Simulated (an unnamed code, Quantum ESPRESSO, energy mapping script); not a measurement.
# CrTe in the zinc-blende structure: J from the energies of magnetic orders

Aim: the exchange couplings of CrTe in the zinc-blende structure from the energies of a few collinear orders, and the ordering temperature that they give.

Calculated with Quantum ESPRESSO 7.5; PBE with U = 3.85 eV on Cr d, ortho-atomic projectors; plane waves, U on orthogonalised atomic orbitals unless named otherwise, collinear spin, no spin–orbit coupling.

## 1. The starting structure

The structure is cubic, space group F-43m (No. 216). The conventional cell has a = 6.268 Å, b = 6.268 Å, c = 6.268 Å, α = 90.00°, β = 90.00°, γ = 90.00°. Nearest to Cr lie 4 Te at 2.71 Å. Nearest to Te lie 4 Cr at 2.71 Å. zincblende prototype, lattice guessed from radii. Farther neighbours and most contacts between anions are not listed.

This cell was built for the study (zincblende prototype, lattice guessed from radii), not taken from an experiment; the compound need not form in this structure.

The cell was relaxed beforehand in the unnamed code under PBEsol with U = 3.68 eV on Cr d, ortho-atomic projectors, from parallel moments.

A Hubbard U penalises fractional filling of the shell. It raises the cost of virtual hops to the neighbours, so couplings that rest on such hops usually weaken. These runs use Quantum ESPRESSO.

## 2. Run 1 (parallel; cell A, 4 atoms)

The parallel order is the zero of energy for this cell and mesh.

The potential files are PseudoDojo's for PBE; pw.x takes the functional from them.

The input, pw.in:

```
&control
  calculation = 'scf'
  prefix = 'pw'
  outdir = './tmp/'
  pseudo_dir = './pseudo/'
  verbosity = 'low'
/
&system
  ibrav = 0
  nat = 4
  ntyp = 2
  ecutwfc = 86
  ecutrho = 344
  nbnd = 46
  occupations = 'smearing'
  smearing = 'fd'
  degauss = 0.00367493
  nspin = 2
  starting_magnetization(1) = 0.2143
/
&electrons
  conv_thr = 1.0e-08
  electron_maxstep = 120
  mixing_beta = 0.3
  mixing_mode = 'plain'
/
ATOMIC_SPECIES
  Cr 51.9961 Cr.upf
  Te 127.6000 Te.upf
CELL_PARAMETERS angstrom
  0.00000000 -3.13401183 -3.13401183
  -3.13401183 0.00000000 -3.13401183
  3.13401183 3.13401183 -6.26802366
ATOMIC_POSITIONS crystal
  Cr 0.50000000 0.50000000 0.50000000
  Cr 0.00000000 0.00000000 0.00000000
  Te 0.12500000 0.12500000 0.62500000
  Te 0.62500000 0.62500000 0.12500000
K_POINTS automatic
  8 8 8 0 0 0
HUBBARD {ortho-atomic}
U Cr-3d 3.85
```

Launch:

```
OMP_NUM_THREADS=1 mpirun -n 8 pw.x -nk 8 -in pw.in > pw.out
```

What it wrote:

```text
Program PWSCF v.7.5 starts
[...]
unit-cell volume          =     830.9186 (a.u.)^3
     number of atoms/cell      =            4
[...]
number of electrons       =        60.00
     number of Kohn-Sham states=           46
     kinetic-energy cutoff     =      86.0000  Ry
     charge density cutoff     =     344.0000  Ry
     scf convergence threshold =      1.0E-08
[...]
Exchange-correlation= PBE
[...]
Hubbard projectors: ortho-atomic
     Hubbard parameters of DFT+U (Dudarev formulation) in eV:
[...]
atomic species   magnetization
[...]
6 Sym. Ops. (no inversion) found
[...]
number of k points=    65  Fermi-Dirac smearing, width (Ry)=  0.0037
[...]
Number of occupied Hubbard levels =   10.0000
     Atomic wfc used for Hubbard projectors are orthogonalized
[...]
iteration #  1     ecut=    86.00 Ry     beta= 0.30
[...]
Number of occupied Hubbard levels =    9.2857
[...]
total energy              =    -775.13375273 Ry
     estimated scf accuracy    <       0.28035206 Ry
     total magnetization       =     8.00 Bohr mag/cell
     absolute magnetization    =     8.79 Bohr mag/cell
     iteration #  2     ecut=    86.00 Ry     beta= 0.30
[...]
total energy              =    -775.20584303 Ry
     estimated scf accuracy    <       0.05262795 Ry
     total magnetization       =     8.00 Bohr mag/cell
     absolute magnetization    =     9.26 Bohr mag/cell
     iteration #  3     ecut=    86.00 Ry     beta= 0.30
[...]
total energy              =    -775.23885754 Ry
     estimated scf accuracy    <       0.02340708 Ry
     total magnetization       =     8.00 Bohr mag/cell
     absolute magnetization    =     9.31 Bohr mag/cell
     iteration #  4     ecut=    86.00 Ry     beta= 0.30
[...]
total energy              =    -775.24406772 Ry
     estimated scf accuracy    <       0.00087654 Ry
     total magnetization       =     8.00 Bohr mag/cell
     absolute magnetization    =     9.66 Bohr mag/cell
     iteration #  5     ecut=    86.00 Ry     beta= 0.30
[...]
total energy              =    -775.24473675 Ry
     estimated scf accuracy    <       0.00071337 Ry
     total magnetization       =     8.00 Bohr mag/cell
     absolute magnetization    =     9.67 Bohr mag/cell
     iteration #  6     ecut=    86.00 Ry     beta= 0.30
[...]
total energy              =    -775.24502013 Ry
     estimated scf accuracy    <       0.00010325 Ry
     total magnetization       =     8.00 Bohr mag/cell
     absolute magnetization    =     9.76 Bohr mag/cell
     iteration #  7     ecut=    86.00 Ry     beta= 0.30
[...]
total energy              =    -775.24504388 Ry
     estimated scf accuracy    <       0.00002434 Ry
     total magnetization       =     8.00 Bohr mag/cell
     absolute magnetization    =     9.75 Bohr mag/cell
     iteration #  8     ecut=    86.00 Ry     beta= 0.30
[...]
total energy              =    -775.24506295 Ry
     estimated scf accuracy    <       0.00002237 Ry
     total magnetization       =     8.00 Bohr mag/cell
     absolute magnetization    =     9.76 Bohr mag/cell
     iteration #  9     ecut=    86.00 Ry     beta= 0.30
[...]
total energy              =    -775.24506998 Ry
     estimated scf accuracy    <       0.00000192 Ry
     total magnetization       =     8.00 Bohr mag/cell
     absolute magnetization    =     9.77 Bohr mag/cell
     iteration # 10     ecut=    86.00 Ry     beta= 0.30
[...]
total energy              =    -775.24507077 Ry
     estimated scf accuracy    <       0.00000016 Ry
     total magnetization       =     8.00 Bohr mag/cell
     absolute magnetization    =     9.78 Bohr mag/cell
     iteration # 11     ecut=    86.00 Ry     beta= 0.30
[...]
total energy              =    -775.24507087 Ry
     estimated scf accuracy    <       0.00000002 Ry
     total magnetization       =     8.00 Bohr mag/cell
     absolute magnetization    =     9.78 Bohr mag/cell
     iteration # 12     ecut=    86.00 Ry     beta= 0.30
[...]
Magnetic moment per site  (integrated on atomic sphere of radius R)
     atom   1 (R=0.253)  charge= 12.4495  magn=  3.9204
     atom   2 (R=0.253)  charge= 12.4495  magn=  3.9204
     atom   3 (R=0.253)  charge= 13.1657  magn= -0.3044
     atom   4 (R=0.253)  charge= 13.1657  magn= -0.3044
     End of self-consistent calculation
     =================== HUBBARD OCCUPATIONS ===================
     ------------------------ ATOM    1 ------------------------
     Tr[ns(  1)] (up, down, total) =   4.64776  0.22345  4.87121
     Atomic magnetic moment for atom   1 =   4.42432
     SPIN  1
     eigenvalues:
       0.899  0.899  0.900  0.974  0.974
     eigenvectors (columns):
       0.001  0.000 -0.000  0.308 -0.951
      -0.198 -0.792  0.577  0.001 -0.000
      -0.587  0.568  0.577 -0.001 -0.001
      -0.000  0.001  0.000  0.951  0.308
       0.785  0.224  0.577 -0.000  0.001
     occupation matrix ns (before diag.):
       0.974  0.000  0.000 -0.000 -0.000
       0.000  0.900  0.000  0.000  0.000
       0.000  0.000  0.900 -0.000  0.000
      -0.000  0.000 -0.000  0.974 -0.000
[...]
SPIN  2
     eigenvalues:
[...]
eigenvectors (columns):
[...]
occupation matrix ns (before diag.):
[...]
------------------------ ATOM    2 ------------------------
     Tr[ns(  2)] (up, down, total) =   4.64775  0.22345  4.87120
     Atomic magnetic moment for atom   2 =   4.42431
     SPIN  1
     eigenvalues:
[...]
eigenvectors (columns):
[...]
occupation matrix ns (before diag.):
[...]
SPIN  2
     eigenvalues:
[...]
eigenvectors (columns):
[...]
occupation matrix ns (before diag.):
       0.024 -0.000 -0.000 -0.000  0.000
      -0.000  0.059 -0.000 -0.000 -0.000
      -0.000 -0.000  0.059  0.000 -0.000
      -0.000 -0.000  0.000  0.024 -0.000
       0.000 -0.000 -0.000 -0.000  0.059
     Number of occupied Hubbard levels =    9.7424
     Number of k-points >= 100: set verbosity='high' to print the bands.
     the Fermi energy is     7.2294 ev
!    total energy              =    -775.24507088 Ry
     estimated scf accuracy    <          4.0E-09 Ry
     smearing contrib. (-TS)   =      -0.00133685 Ry
     internal energy E=F+TS    =    -775.24373403 Ry
     The total energy is F=E-TS. E is the sum of the following terms:
     one-electron contribution =    -456.94598095 Ry
     hartree contribution      =     243.96298411 Ry
     xc contribution           =    -151.83213923 Ry
     ewald contribution        =    -410.57934382 Ry
     Hubbard energy            =       0.15074586 Ry
     total magnetization       =     8.00 Bohr mag/cell
     absolute magnetization    =     9.78 Bohr mag/cell
     convergence has been achieved in  12 iterations
=------------------------------------------------------------------------------=
   JOB DONE.
=------------------------------------------------------------------------------=
```

The job ended after 3.3 min (8 MPI ranks of Arm Neoverse V2, shared host; peak memory 2.4 GiB; 26 min of CPU time).

Spin moment in the sphere by atom:

| atom | spin moment in the sphere (μB) |
| --- | --- |
| Cr1 | 3.92 |
| Cr2 | 3.92 |
| Te3 | -0.30 |
| Te4 | -0.30 |

The run ends ferromagnetic.

## 3. Order 2: compensated +−, cell A of 4 atoms

This order reverses 6 of the 12 neighbours at 4.43 Å and 6 of the 6 neighbours at 6.27 Å, counted for an average magnetic atom.

pw.in, as its differences from that of step 2:

```diff
@@ -10,6 +10,6 @@
   nat = 4
-  ntyp = 2
+  ntyp = 3
   ecutwfc = 86
   ecutrho = 344
-  nbnd = 46
+  nbnd = 42
   occupations = 'smearing'
@@ -19,2 +19,3 @@
   starting_magnetization(1) = 0.2143
+  starting_magnetization(2) = -0.2143
 /
@@ -27,3 +28,4 @@
 ATOMIC_SPECIES
-  Cr 51.9961 Cr.upf
+  Cr1 51.9961 Cr.upf
+  Cr2 51.9961 Cr.upf
   Te 127.6000 Te.upf
@@ -34,4 +36,4 @@
 ATOMIC_POSITIONS crystal
-  Cr 0.50000000 0.50000000 0.50000000
-  Cr 0.00000000 0.00000000 0.00000000
+  Cr1 0.50000000 0.50000000 0.50000000
+  Cr2 0.00000000 0.00000000 0.00000000
   Te 0.12500000 0.12500000 0.62500000
@@ -41,2 +43,3 @@
 HUBBARD {ortho-atomic}
-U Cr-3d 3.85
+U Cr1-3d 3.85
+U Cr2-3d 3.85
```

What it wrote:

```text
[banner, memory and clock lines left out]
Program PWSCF v.7.5 starts
[...]
unit-cell volume          =     830.9186 (a.u.)^3
     number of atoms/cell      =            4
[...]
number of electrons       =        60.00
     number of Kohn-Sham states=           42
     kinetic-energy cutoff     =      86.0000  Ry
     charge density cutoff     =     344.0000  Ry
     scf convergence threshold =      1.0E-08
[...]
Exchange-correlation= PBE
[...]
Hubbard projectors: ortho-atomic
     Hubbard parameters of DFT+U (Dudarev formulation) in eV:
[...]
atomic species   magnetization
[...]
6 Sym. Ops. (no inversion) found
[...]
number of k points=    65  Fermi-Dirac smearing, width (Ry)=  0.0037
[...]
Number of occupied Hubbard levels =   10.0000
     Atomic wfc used for Hubbard projectors are orthogonalized
[...]
iteration #  1     ecut=    86.00 Ry     beta= 0.30
[...]
Number of occupied Hubbard levels =    9.2556
[...]
total energy              =    -775.09830759 Ry
     estimated scf accuracy    <       0.29793716 Ry
     total magnetization       =     0.00 Bohr mag/cell
     absolute magnetization    =     8.55 Bohr mag/cell
     iteration #  2     ecut=    86.00 Ry     beta= 0.30
[...]
total energy              =    -775.17336022 Ry
     estimated scf accuracy    <       0.05691256 Ry
     total magnetization       =     0.00 Bohr mag/cell
     absolute magnetization    =     9.07 Bohr mag/cell
     iteration #  3     ecut=    86.00 Ry     beta= 0.30
[...]
total energy              =    -775.20567404 Ry
     estimated scf accuracy    <       0.02424306 Ry
     total magnetization       =    -0.00 Bohr mag/cell
     absolute magnetization    =     9.09 Bohr mag/cell
[...]
total energy              =    -775.21163340 Ry
[...]
iteration # 12     ecut=    86.00 Ry     beta= 0.30
[...]
total energy              =    -775.21163342 Ry
     estimated scf accuracy    <       0.00000005 Ry
     total magnetization       =     0.00 Bohr mag/cell
     absolute magnetization    =     9.50 Bohr mag/cell
     iteration # 13     ecut=    86.00 Ry     beta= 0.30
[...]
Magnetic moment per site  (integrated on atomic sphere of radius R)
     atom   1 (R=0.253)  charge= 12.4457  magn=  3.9146
     atom   2 (R=0.253)  charge= 12.4456  magn= -3.9146
     atom   3 (R=0.253)  charge= 13.1655  magn= -0.1934
     atom   4 (R=0.253)  charge= 13.1655  magn=  0.1934
     End of self-consistent calculation
     =================== HUBBARD OCCUPATIONS ===================
     ------------------------ ATOM    1 ------------------------
     Tr[ns(  1)] (up, down, total) =   4.63919  0.22059  4.85978
     Atomic magnetic moment for atom   1 =   4.41859
     SPIN  1
     eigenvalues:
       0.876  0.876  0.926  0.980  0.980
     eigenvectors (columns):
       0.014  0.004 -0.000  0.337 -0.941
      -0.193 -0.793  0.577  0.011 -0.002
[...]
occupation matrix ns (before diag.):
[...]
SPIN  2
     eigenvalues:
[...]
eigenvectors (columns):
[...]
occupation matrix ns (before diag.):
[...]
------------------------ ATOM    2 ------------------------
     Tr[ns(  2)] (up, down, total) =   0.22059  4.63917  4.85976
     Atomic magnetic moment for atom   2 =  -4.41858
     SPIN  1
     eigenvalues:
[...]
eigenvectors (columns):
[...]
occupation matrix ns (before diag.):
[...]
SPIN  2
     eigenvalues:
[...]
eigenvectors (columns):
[...]
occupation matrix ns (before diag.):
[...]
-0.000  0.001 -0.001  0.980 -0.000
      -0.001  0.017  0.017 -0.000  0.893
     Number of occupied Hubbard levels =    9.7195
     Number of k-points >= 100: set verbosity='high' to print the bands.
     the Fermi energy is     7.1060 ev
!    total energy              =    -775.21163345 Ry
     estimated scf accuracy    <          6.8E-09 Ry
     smearing contrib. (-TS)   =      -0.00203353 Ry
     internal energy E=F+TS    =    -775.20959992 Ry
     The total energy is F=E-TS. E is the sum of the following terms:
     one-electron contribution =    -456.87132682 Ry
     hartree contribution      =     243.91436489 Ry
     xc contribution           =    -151.82423681 Ry
     ewald contribution        =    -410.57934382 Ry
     Hubbard energy            =       0.15094264 Ry
     total magnetization       =     0.00 Bohr mag/cell
     absolute magnetization    =     9.50 Bohr mag/cell
     convergence has been achieved in  13 iterations
```

The job ended after 3 min (8 MPI ranks; peak memory 2.3 GiB).

Spin moment in the sphere by atom:

| atom | spin moment in the sphere (μB) |
| --- | --- |
| Cr1 | 3.91 |
| Cr2 | -3.91 |
| Te3 | -0.19 |
| Te4 | 0.19 |

The run ends antiferromagnetic, 229.84 meV a magnetic atom above the parallel order of its cell (energies taken at zero occupation width, not the printed F).

## 4. Parallel start in cell B (4 atoms)

The parallel order again, as the reference for this cell.

This run holds the same structure in another cell (c 7.677 → 6.268 Å, α 73.2 → 90.0°, β 73.2 → 90.0°, γ 60.0 → 90.0°).

The input, pw.in:

```
&control
  calculation = 'scf'
  prefix = 'pw'
  outdir = './tmp/'
  pseudo_dir = './pseudo/'
  verbosity = 'low'
/
&system
  ibrav = 0
  nat = 4
  ntyp = 2
  ecutwfc = 86
  ecutrho = 344
  nbnd = 46
  occupations = 'smearing'
  smearing = 'fd'
  degauss = 0.00367493
  nspin = 2
  starting_magnetization(1) = 0.2143
/
&electrons
  conv_thr = 1.0e-08
  electron_maxstep = 120
  mixing_beta = 0.3
  mixing_mode = 'plain'
/
ATOMIC_SPECIES
  Cr 51.9961 Cr.upf
  Te 127.6000 Te.upf
CELL_PARAMETERS angstrom
  0.00000000 -3.13401183 -3.13401183
  0.00000000 3.13401183 -3.13401183
  6.26802366 0.00000000 0.00000000
ATOMIC_POSITIONS crystal
  Cr 0.50000000 0.50000000 0.50000000
  Cr 0.00000000 0.00000000 0.00000000
  Te 0.00000000 0.50000000 0.75000000
  Te 0.50000000 0.00000000 0.25000000
K_POINTS automatic
  7 7 5 0 0 0
HUBBARD {ortho-atomic}
U Cr-3d 3.85
```

What it wrote:

```text
[banner, memory and clock lines left out]
Program PWSCF v.7.5 starts
[...]
unit-cell volume          =     830.9186 (a.u.)^3
     number of atoms/cell      =            4
[...]
number of electrons       =        60.00
     number of Kohn-Sham states=           46
     kinetic-energy cutoff     =      86.0000  Ry
     charge density cutoff     =     344.0000  Ry
[...]
The total energy is F=E-TS. E is the sum of the following terms:
     one-electron contribution =    -456.94832466 Ry
     hartree contribution      =     243.96550395 Ry
     xc contribution           =    -151.83235400 Ry
     ewald contribution        =    -410.57934382 Ry
     Hubbard energy            =       0.15076495 Ry
     total magnetization       =     8.00 Bohr mag/cell
     absolute magnetization    =     9.77 Bohr mag/cell
     convergence has been achieved in  12 iterations
[key lines of the parts left out:]
!    total energy              =    -775.24521024 Ry
the Fermi energy is     7.2416 ev
```

Elapsed: 76 s, on 8 MPI ranks; peak memory 1.7 GiB; 10 min of CPU time.

The run ends ferromagnetic. For each magnetic atom its energy differs from the parallel run of the first cell by -0.54 meV, an error that one common reference would have brought in.

## 5. Run 4 (compensated +−; cell B, 4 atoms)

This order reverses 8 of the 12 neighbours at 4.43 Å and 0 of the 6 neighbours at 6.27 Å, counted for an average magnetic atom.

pw.in, as its differences from that of step 4:

```diff
@@ -10,6 +10,6 @@
   nat = 4
-  ntyp = 2
+  ntyp = 3
   ecutwfc = 86
   ecutrho = 344
-  nbnd = 46
+  nbnd = 42
   occupations = 'smearing'
@@ -19,2 +19,3 @@
   starting_magnetization(1) = 0.2143
+  starting_magnetization(2) = -0.2143
 /
@@ -27,3 +28,4 @@
 ATOMIC_SPECIES
-  Cr 51.9961 Cr.upf
+  Cr1 51.9961 Cr.upf
+  Cr2 51.9961 Cr.upf
   Te 127.6000 Te.upf
@@ -34,4 +36,4 @@
 ATOMIC_POSITIONS crystal
-  Cr 0.50000000 0.50000000 0.50000000
-  Cr 0.00000000 0.00000000 0.00000000
+  Cr1 0.50000000 0.50000000 0.50000000
+  Cr2 0.00000000 0.00000000 0.00000000
   Te 0.00000000 0.50000000 0.75000000
@@ -41,2 +43,3 @@
 HUBBARD {ortho-atomic}
-U Cr-3d 3.85
+U Cr1-3d 3.85
+U Cr2-3d 3.85
```

What it wrote:

```text
[banner, memory and clock lines left out]
Program PWSCF v.7.5 starts
[...]
unit-cell volume          =     830.9186 (a.u.)^3
     number of atoms/cell      =            4
[...]
number of electrons       =        60.00
     number of Kohn-Sham states=           42
     kinetic-energy cutoff     =      86.0000  Ry
     charge density cutoff     =     344.0000  Ry
[...]
The total energy is F=E-TS. E is the sum of the following terms:
     one-electron contribution =    -456.87053079 Ry
     hartree contribution      =     243.92514064 Ry
     xc contribution           =    -151.82321957 Ry
     ewald contribution        =    -410.57934382 Ry
     Hubbard energy            =       0.15041113 Ry
     total magnetization       =     0.00 Bohr mag/cell
     absolute magnetization    =     9.28 Bohr mag/cell
     convergence has been achieved in  13 iterations
[key lines of the parts left out:]
!    total energy              =    -775.19965261 Ry
the Fermi energy is     7.1079 ev
```

Elapsed: 73 s, on 8 MPI ranks; peak memory 1.7 GiB.

The run ends antiferromagnetic, 312.14 meV a magnetic atom above the parallel order of its cell (energies taken at zero occupation width, not the printed F).

[end of part 1 of 2]

[Logs and program files are shortened in this print: banners, set-up blocks, solver, clock and traceback lines can be left out without a mark of their own.]

[Logs are printed without paths, hosts, clocks, repeated set-up lines and the standing remarks that a program may print on its own settings, such as how far it seeks lower states.]

[Hosts, paths, dates, database ids (printed as entryN), source tags and the programs' standing remarks are cut or masked in the printed files.]

[Where a cell is said to come from a database of computed structures, the database is the Materials Project.]
